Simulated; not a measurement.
# Compressing and expanding random fluorite-type (Ti, Ce, Zr, Sn, Hf)O2 solid solution (96 atoms)

How stiff is random fluorite-type (Ti, Ce, Zr, Sn, Hf)O2 solid solution (96 atoms), and how do its levels respond to strain?

Calculated with an electronic-structure code; Kohn-Sham DFT, PBE, PAW (set soft_2), plane waves.

In doubt: a part-filled 4f shell, where there is one, can sit in one of many states, so energies may not be the lowest and differences between runs may mislead; derivatives with an open 4f shell can jump between states, which bears on forces and vibrations.

### 1. The starting structure

The cell holds 96 atoms: 6 Ce, 64 O, 6 Hf, 8 Ti, 6 Sn and 6 Zr. Cell: a = 10.180 Å, b = 10.180 Å, c = 10.180 Å, α = 90.0°, β = 90.0°, γ = 90.0°. It derives from TiO2 and CeO2, HfO2, ZrO2 and SnO2. Fluorite-type lattice (a = 5.09 Å, the mean of the end members), 2 x 2 x 2 cells, metal sites filled at random with 8 Ti, 6 Ce, 6 Zr, 6 Sn, 6 Hf; not relaxed, displaced by a Gaussian of 0.02 Å.

What the set-up can't give: The Brillouin zone is sampled at Γ only. The levels lack spin–orbit coupling, which is large for the heavy elements here.

### 2. Single point at the start

The forces at the start show how far the geometry lies from a minimum of this functional.

Contents of input.yaml:

```yaml
crystal:
  lattice:
    - [10.18, 0.0, 0.0]
    - [0.0, 10.18, 0.0]
    - [0.0, 0.0, 10.18]
  atoms:
    - { symbol: Ce, position: [0.99713, 0.00119, 0.00097], spin: -1.0 }
    - { symbol: O, position: [0.12647, 0.12381, 0.12283] }
    - { symbol: O, position: [0.37228, 0.37684, 0.37714] }
    - { symbol: Hf, position: [0.99696, 0.25029, 0.25087] }
    - { symbol: O, position: [0.12357, 0.37422, 0.37675] }
    - { symbol: O, position: [0.37398, 0.12197, 0.12793] }
    - { symbol: Ti, position: [0.24879, 0.99836, 0.25103] }
    - { symbol: O, position: [0.37536, 0.12271, 0.37394] }
    - { symbol: O, position: [0.12274, 0.37347, 0.12807] }
    - { symbol: Hf, position: [0.25011, 0.25056, 0.99869] }
    - { symbol: O, position: [0.37794, 0.37396, 0.12844] }
    - { symbol: O, position: [0.12453, 0.12595, 0.37499] }
    - { symbol: Hf, position: [0.99921, 0.00078, 0.50004] }
    - { symbol: O, position: [0.12591, 0.12736, 0.62594] }
    - { symbol: O, position: [0.37308, 0.37592, 0.87401] }
    - { symbol: Ce, position: [0.99926, 0.25071, 0.75034], spin: 1.0 }
    - { symbol: O, position: [0.12646, 0.36947, 0.87177] }
    - { symbol: O, position: [0.37373, 0.12218, 0.62662] }
    - { symbol: Sn, position: [0.25046, 0.00148, 0.74929] }
    - { symbol: O, position: [0.37554, 0.1252, 0.87347] }
    - { symbol: O, position: [0.12169, 0.37333, 0.62884] }
    - { symbol: Hf, position: [0.25045, 0.25069, 0.50081] }
    - { symbol: O, position: [0.37391, 0.37766, 0.62278] }
    - { symbol: O, position: [0.12774, 0.12479, 0.876] }
    - { symbol: Sn, position: [0.99611, 0.50096, 0.00197] }
    - { symbol: O, position: [0.12335, 0.62886, 0.12531] }
    - { symbol: O, position: [0.37444, 0.8734, 0.37441] }
    - { symbol: Hf, position: [0.99783, 0.74647, 0.24661] }
    - { symbol: O, position: [0.12786, 0.8732, 0.37807] }
    - { symbol: O, position: [0.37263, 0.62508, 0.12557] }
    - { symbol: Sn, position: [0.25282, 0.49767, 0.24752] }
    - { symbol: O, position: [0.37499, 0.62571, 0.37185] }
    - { symbol: O, position: [0.12366, 0.87454, 0.12439] }
    - { symbol: Ti, position: [0.24879, 0.7478, 0.9992] }
    - { symbol: O, position: [0.37555, 0.87438, 0.12748] }
    - { symbol: O, position: [0.12626, 0.62216, 0.3718] }
    - { symbol: Ti, position: [0.00238, 0.49949, 0.49451] }
    - { symbol: O, position: [0.12137, 0.62707, 0.62746] }
    - { symbol: O, position: [0.37835, 0.87335, 0.87697] }
    - { symbol: Ti, position: [0.99954, 0.7469, 0.74608] }
    - { symbol: O, position: [0.12645, 0.87306, 0.87336] }
    - { symbol: O, position: [0.37607, 0.62681, 0.62459] }
    - { symbol: Ti, position: [0.25187, 0.50254, 0.75063] }
    - { symbol: O, position: [0.377, 0.62785, 0.87736] }
    - { symbol: O, position: [0.12342, 0.87748, 0.62184] }
    - { symbol: Zr, position: [0.25167, 0.75166, 0.5003] }
    - { symbol: O, position: [0.37527, 0.87235, 0.62004] }
    - { symbol: O, position: [0.12649, 0.6219, 0.8776] }
    - { symbol: Zr, position: [0.49931, 0.00079, 0.99949] }
    - { symbol: O, position: [0.62408, 0.12722, 0.12254] }
    - { symbol: O, position: [0.87683, 0.37135, 0.37794] }
    - { symbol: Ce, position: [0.49808, 0.24714, 0.24895], spin: -1.0 }
    - { symbol: O, position: [0.62244, 0.37082, 0.37661] }
    - { symbol: O, position: [0.87218, 0.12498, 0.12425] }
    - { symbol: Sn, position: [0.74648, 0.99889, 0.24898] }
    - { symbol: O, position: [0.87445, 0.12634, 0.37514] }
    - { symbol: O, position: [0.62483, 0.37473, 0.12238] }
    - { symbol: Ce, position: [0.74913, 0.24903, 0.00059], spin: 1.0 }
    - { symbol: O, position: [0.8775, 0.37663, 0.12638] }
    - { symbol: O, position: [0.62418, 0.1252, 0.37795] }
    - { symbol: Ti, position: [0.49938, 0.99833, 0.50004] }
    - { symbol: O, position: [0.6287, 0.12453, 0.62603] }
    - { symbol: O, position: [0.87499, 0.38042, 0.87614] }
    - { symbol: Hf, position: [0.50031, 0.24696, 0.74987] }
    - { symbol: O, position: [0.62379, 0.37409, 0.87511] }
    - { symbol: O, position: [0.87532, 0.12525, 0.62476] }
    - { symbol: Zr, position: [0.74969, 0.9976, 0.74705] }
    - { symbol: O, position: [0.87435, 0.12672, 0.87823] }
    - { symbol: O, position: [0.62429, 0.37279, 0.62749] }
    - { symbol: Sn, position: [0.74813, 0.24884, 0.49884] }
    - { symbol: O, position: [0.87316, 0.37109, 0.62486] }
    - { symbol: O, position: [0.62487, 0.12425, 0.87388] }
    - { symbol: Zr, position: [0.49995, 0.50311, 0.99499] }
    - { symbol: O, position: [0.62559, 0.62705, 0.12606] }
    - { symbol: O, position: [0.87559, 0.8752, 0.37419] }
    - { symbol: Ti, position: [0.50184, 0.751, 0.25274] }
    - { symbol: O, position: [0.62872, 0.87297, 0.37443] }
    - { symbol: O, position: [0.87512, 0.62341, 0.12924] }
    [... 12 atom lines left out ...]
    - { symbol: Ce, position: [0.75131, 0.50073, 0.75417], spin: 1.0 }
    - { symbol: O, position: [0.87427, 0.62481, 0.8723] }
    - { symbol: O, position: [0.62625, 0.87452, 0.62536] }
    - { symbol: Zr, position: [0.74824, 0.74968, 0.49802] }
    - { symbol: O, position: [0.87276, 0.87637, 0.62286] }
    - { symbol: O, position: [0.62615, 0.62768, 0.87551] }
magnetization:
  spin_polarized: true
kpoints:
  mp_grid: { grid: [1, 1, 1] }
hamiltonian:
  xc: pbe
scf:
  occupations: { method: fermi_dirac, width: 0.025 }
  lower_state_search: "off"
output:
  forces: true
```

The run is started by

```console
> dft run input.yaml --threads 4 --pin off --max-ram 8192MiB --backend cpu --events-out ev --progress --plain --runs-dir out
```

Numbers of over 12 decimals in the logs are rounded to 6 here.

Log:

```text
[...]
Pseudopotentials: kind: paw
Pseudopotential: Ce, paw, valence charge 12, recommended cutoff 420 eV (normal), Ce.paw
Pseudopotential: O, paw, valence charge 6, recommended cutoff 420 eV (normal), O.paw
Pseudopotential: Hf, paw, valence charge 26, recommended cutoff 420 eV (normal), Hf.paw
Pseudopotential: Ti, paw, valence charge 12, recommended cutoff 420 eV (normal), Ti.paw
Pseudopotential: Sn, paw, valence charge 14, recommended cutoff 420 eV (normal), Sn.paw
Pseudopotential: Zr, paw, valence charge 12, recommended cutoff 420 eV (normal), Zr.paw
[...]
Crystal: 96 atoms, lattice volume = 1054.978 Å³
Basis set: ecut = 420 eV, 20479 PW (Γ), exchange–correlation on 144×144×144 points (8 copies of the dense FFT grid, shifted against one another)
Bands: 531, of which v1, the nominal top of the filled ones, is band 432 counted from 1 (431 counted from 0)
Symmetry: 1 space group operations
Space group: P1 (ITA 1), of the structure as read, at distance tolerance 1.0e-4 Å
Magnetic group: BNS 1.1 (UNI 1), of the structure as read, at distance tolerance 1.0e-4 Å
k-points: 1
[...]
Initial density: superposition of atomic densities (chi_scale 0.1, normalization cell, long waves kept (reshape's long-wave potential 0.88 eV rms))
Starting moments: Σ|m| = 6 μB on 6 of 96 sites
Initial wavefunctions: pseudopotential atomic-orbital guess
[...]
SCF iter   1: F=—  HF=-251512.430279 eV  |F-HF|=—  |Δ(HF+E_count)|=         —  Δρ=8.17e-2 (↑8.15e-2 ↓8.17e-2)  dr2=8.11e2  dr2_m=1.23e0  M=0.075 μB ∫|m|=0.722 μB  β_m=0.30  ethr=3.10e-3  ⟨swp⟩=6.0  Hψ=3418  notcnv=0  defer=145
preconditioner: auto → Resta (q_TF=auto, 2.639 Å⁻¹)  ε∞=5.6  [insulator: Δε(μ)=0.078 eV  Ē_g=14.376 eV  σ=0.025 eV  W_gap=0.65  n_scr=340 (ndim 8)  ℏωp=30.8 eV  f_vac=0.000  D(μ)=29.00/eV (n_scr^D=202)  ε∞_Penn≈5.6]
spin=Collinear: Resta preconditioning applied to the charge; magnetization (m = ρ↑ − ρ↓) channel mixes plain (no charge-response kernel on spin).
SCF iter   2: F=—  HF=-251461.810745 eV  |F-HF|=—  |Δ(HF+E_count)|=    5.06e1  Δρ=4.55e-2 (↑4.49e-2 ↓4.55e-2)  dr2=7.10e1  dr2_m=6.06e-1  M=0.000 μB ∫|m|=0.648 μB  β_m=0.30  ethr=3.10e-3  ⟨swp⟩=3.0  Hψ=2138  notcnv=0  defer=166
SCF iter   3: F=—  HF=-251449.282483 eV  |F-HF|=—  |Δ(HF+E_count)|=    1.25e1  Δρ=2.76e-2 (↑2.67e-2 ↓2.76e-2)  dr2=2.57e1  dr2_m=3.02e-1  M=0.000 μB ∫|m|=0.584 μB  β_m=0.30  ethr=3.10e-3  ⟨swp⟩=2.0  Hψ=1826  notcnv=0  defer=186
SCF iter   4: F=—  HF=-251444.023357 eV  |F-HF|=—  |Δ(HF+E_count)|=    5.26e0  Δρ=1.43e-2 (↑1.35e-2 ↓1.43e-2)  dr2=7.79e0  dr2_m=1.56e-1  M=0.000 μB ∫|m|=0.469 μB  β_m=0.30  ethr=2.98e-3  ⟨swp⟩=4.0  Hψ=3008  notcnv=0  defer=166
SCF iter   5: F=—  HF=-251442.989727 eV  |F-HF|=—  |Δ(HF+E_count)|=    1.03e0  Δρ=5.55e-3 (↑5.43e-3 ↓5.55e-3)  dr2=8.99e-1  dr2_m=8.46e-2  M=0.000 μB ∫|m|=0.338 μB  β_m=0.30  ethr=9.02e-4  ⟨swp⟩=3.0  Hψ=1824  notcnv=0  defer=166
SCF iter   6: F=—  HF=-251443.136920 eV  |F-HF|=—  |Δ(HF+E_count)|=   1.47e-1  Δρ=3.73e-3 (↑3.73e-3 ↓3.72e-3)  dr2=3.66e-1  dr2_m=4.50e-2  M=0.000 μB ∫|m|=0.260 μB  β_m=0.30  ethr=1.04e-4  ⟨swp⟩=2.0  Hψ=2118  notcnv=0  defer=166
Mixer restart at iter 6: flushing history
spin-set hold released at iteration 6 (site moments contracting): the magnetisation degrees of freedom join the quasi-Newton model from the next iteration; the mixer history was flushed
SCF iter   7: F=—  HF=-251443.179152 eV  |F-HF|=—  |Δ(HF+E_count)|=   4.22e-2  Δρ=2.82e-3 (↑2.82e-3 ↓2.80e-3)  dr2=2.31e-1  dr2_m=2.41e-2  M=0.000 μB ∫|m|=0.199 μB  β_m=0.65  ethr=4.23e-5  ⟨swp⟩=3.0  Hψ=937  notcnv=0  defer=166
SCF iter   8: F=—  HF=-251443.288764 eV  |F-HF|=—  |Δ(HF+E_count)|=   1.10e-1  Δρ=9.59e-4 (↑9.01e-4 ↓9.59e-4)  dr2=4.55e-2  dr2_m=1.51e-4  M=0.000 μB ∫|m|=0.024 μB  β_m=0.61  ethr=2.68e-5  ⟨swp⟩=3.0  Hψ=1392  notcnv=0  defer=166
[...]
SCF iter  17: F=-251443.317600 eV  HF=-251443.317600 eV  |F-HF|=9.08e-9  |Δ(HF+E_count)|=   4.54e-8  Δρ=1.26e-6 (↑1.18e-6 ↓1.26e-6)  dr2=6.20e-8  dr2_m=1.14e-9  M=0.000 μB ∫|m|=0.000 μB  β_m=0.64  ethr=1.16e-11  ⟨swp⟩=3.5  Hψ=3782  notcnv=0
SCF iter  18: F=-251443.317600 eV  HF=-251443.317600 eV  |F-HF|=9.90e-10  |Δ(HF+E_count)|=   3.05e-8  Δρ=7.55e-7 (↑7.40e-7 ↓7.55e-7)  dr2=2.46e-8  dr2_m=2.98e-10  M=0.000 μB ∫|m|=0.000 μB  ethr=7.17e-12  ⟨swp⟩=2.0  Hψ=2842  notcnv=0
WARN: the starting moments were not kept: the SCF closed with an absolute magnetisation of 5.2e-5 μB, where they sum to 6 μB in size (6 sites). That is at most 0.1 of that sum. Measured as dr2_m measures the in/out step, that magnetisation stands 6.7e-11 eV from none, [...]
SCF 1 converged in 18 iterations: F = -251443.317600 eV  dr2 = 2.46e-8
[...]
SCF converged after 18 iterations
Magnetization: 0.0000 μB (432.0000 up, 432.0000 down)
Absolute magnetization: 0.0001 μB (∫|ρ↑−ρ↓|, with the PAW one-centre terms)
Spin contamination: 0.0000 ħ² per cell (⟨S²⟩ above its minimum at these occupations)
Per-site moments (μB) at R_I (Å): [(7.203201164980231e-7, 0.899638), (-5.468737137418425e-7, 0.906633), (-4.1552700434958977e-7, 0.897421), (-7.416806565554105e-8, 0.893104), (9.676267613108137e-8, 0.883311), [...]
Free energy (F): -251443.317600 eV
Harris-Foulkes:  -251443.317600 eV  (|F-HF|=9.90e-10)
Internal energy: -251443.317600 eV  (E = F + TS)
E sigma→0 (E₀):  -251443.317600 eV
Fermi energy:    13.181542 eV
--- Per-component energies (eV) ---
[...]
Σ components = -251443.317600   (vs F -251443.317600, Δ=0.00e0)
--- Forces (eV/Å), atoms counted from 1 ---
  atom   1  Ce     1.36018457    -0.69436739    -0.54961739
  atom   2  O      1.08443487     0.97039569     1.71369679
  atom   3  O     -0.88742714     0.68693464     0.87088644
  atom   4  Hf     0.64990949    -0.33691120     0.22437283
[...]
atom  96  O     -1.60221282     1.27485421     0.58055792
  max |Σ_I F_I| component: 2.28e-5 eV/Å
```

The job ended after 27 s (4 threads of Intel Xeon 6975P-C (Granite Rapids), shared host; peak memory 3.1 GiB).

The column dr2 measures how far the density is from self-consistency, as an energy; F and HF (Harris–Foulkes) agree once it is small.

The program notes that starting moments were not kept.

The r.m.s. force at the start is 0.87 eV/Å.

(Part 1 of 4 ends here.)

[Logs are printed without paths, hosts, clocks, repeated set-up lines and the standing remarks that a program may print on its own settings, such as how far it seeks lower states.]

[Hosts, paths, dates, database ids (printed as entryN), source tags and the programs' standing remarks are cut or masked in the printed files.]
